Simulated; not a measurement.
# Calculated records

### How settings change the result for AlN/GaN superlattice along [0001] (64 atoms)

The cell holds 64 atoms: 24 Al, 32 N and 8 Ga. Cell: a = 6.378 Å, b = 6.378 Å, c = 19.950 Å, α = 90.0°, β = 90.0°, γ = 120.0°. It derives from AlN and GaN. wurtzite lattice with in-plane constant 3.189 A; 3 periods of AlN and 1 of GaN along [0001], 2 x 2 in-plane cells; the two parts stretched along z by 0.9492 and 1.0; every coordinate displaced by a Gaussian of 0.02 A. Regions: AlN, 48 atoms (24 Al and 24 N); GaN, 16 atoms (8 Ga and 8 N). The structure's axis is c.

| Quantity | Value |
| --- | --- |
| method | Kohn-Sham DFT, PBE, PAW (set soft_2), plane waves (and 4 further levels or steps) |
| program | unnamed code |
| settings of one run | cutoff 420 eV, 3×3×1 k-mesh, Fermi-Dirac occupations, smearing width 0.05 eV, threads 4, repeats 1×1×1 |
| cost | 9 runs, 7 min in all on 4 threads of INTEL XEON PLATINUM 8581C at 2.30GHz (Emerald Rapids), shared host (the runs of this entry) |
| notes | At 64 atoms the run with support functions medium takes roughly 1.4 times the time of plane waves (whose run also made extra analyses, so the like-for-like ratio is larger), in 13 SCF cycles against 9. The geometry was built by rule, was displaced at random and isn’t relaxed at this level: its force components are 0.73 eV/Å r.m.s. The host structure and its lattice constant were typed by rule, without a check against the phase diagram. |
| free energy per atom | -867.5484 eV/atom |
| density | 3.907 g/cm³ |
| pressure | -0.176 GPa |
| r.m.s. force component | 0.7251 eV/Å |
| spacing of highest filled and lowest empty level | 2.713 eV |
| wall time of the 9 DFT runs | 7 min |

Tightening the reference moves its forces by 0.044 % with a cutoff of 600 eV and 0.0027 % with the preset high at the same cutoff, within the tolerance. No finished run tests a denser k-mesh on its own, so convergence there is open. Of the other numerical variants, support functions medium (0.11 %) stays within 1 % of the reference; cutoff 250 eV (18 %) and Γ point alone (18 %) lie over 1 %. Among the changes of functional, dispersion, potentials or spin set against this reference, functional PBEsol moves the forces most, by 36 meV/Å r.m.s. (5.0 %).

[Hosts, paths, dates, database ids (printed as entryN), source tags and the programs' standing remarks are cut or masked in the printed files.]
